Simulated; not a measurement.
Computed results, one entry a study.

```cif
data_os
_symmetry_space_group_name_H-M 'P 1'
_symmetry_Int_Tables_number 1
_cell_length_a 2.7400
_cell_length_b 2.7400
_cell_length_c 30.9794
_cell_angle_alpha 90.000
_cell_angle_beta 90.000
_cell_angle_gamma 60.000
_cell_volume 201.42
loop_
_atom_site_label
_atom_site_type_symbol
_atom_site_fract_x
_atom_site_fract_y
_atom_site_fract_z
_atom_site_occupancy
Os1 Os 0.00000 0.00000 0.29052 1
Os2 Os 0.66667 0.66667 0.36034 1
Os3 Os 0.00000 0.00000 0.43017 1
Os4 Os 0.66667 0.66667 0.50000 1
Os5 Os 0.00000 0.00000 0.56983 1
Os6 Os 0.66667 0.66667 0.63966 1
Os7 Os 0.00000 0.00000 0.70948 1
_calc_subject 'Work function of Os(0001): what the settings cost and change'
_calc_method 'plane-wave DFT, PBE, built-in PAW'
_calc_program 'unnamed code'
_calc_settings_of_one_run 'metal Os, face 0001, setting cutoff 200 eV'
_calc_cost '13 runs, 5.5 min in all on 2 threads of Arm Neoverse V2, shared host (the runs of this entry)'
_calc_notes 'The program’s warnings: cutoff below recommended, model core unresolved on the dense grid and vacuum density over bound. Against the finest mesh, 26 points along a, the coarser ones are off by -0.07 (3), -0.17 (6) and -0.02 (11) eV. The program marks the value as in doubt in “cutoff 200 eV”. The ladder’s slabs use the tabulated experimental lattice constant (two decimals; a low-temperature value for the alkali metals).'
_calc_work_function_cutoff_200_ev '5.797 eV'
_calc_work_function_cutoff_420_ev '5.368 eV'
_calc_work_function_cutoff_600_ev '5.368 eV'
_calc_work_function_mesh_6x6 '5.203 eV'
```

[Logs are printed without paths, hosts, clocks, repeated set-up lines and the standing remarks that a program may print on its own settings, such as how far it seeks lower states.]

[Hosts, paths, dates, database ids (printed as entryN), source tags and the programs' standing remarks are cut or masked in the printed files.]

[Maps of the electrostatic potential energy from the program leave out the sawtooth potential of an applied field or a dipole correction, so their vacuum need not be flat; planar profiles and work functions include it.]
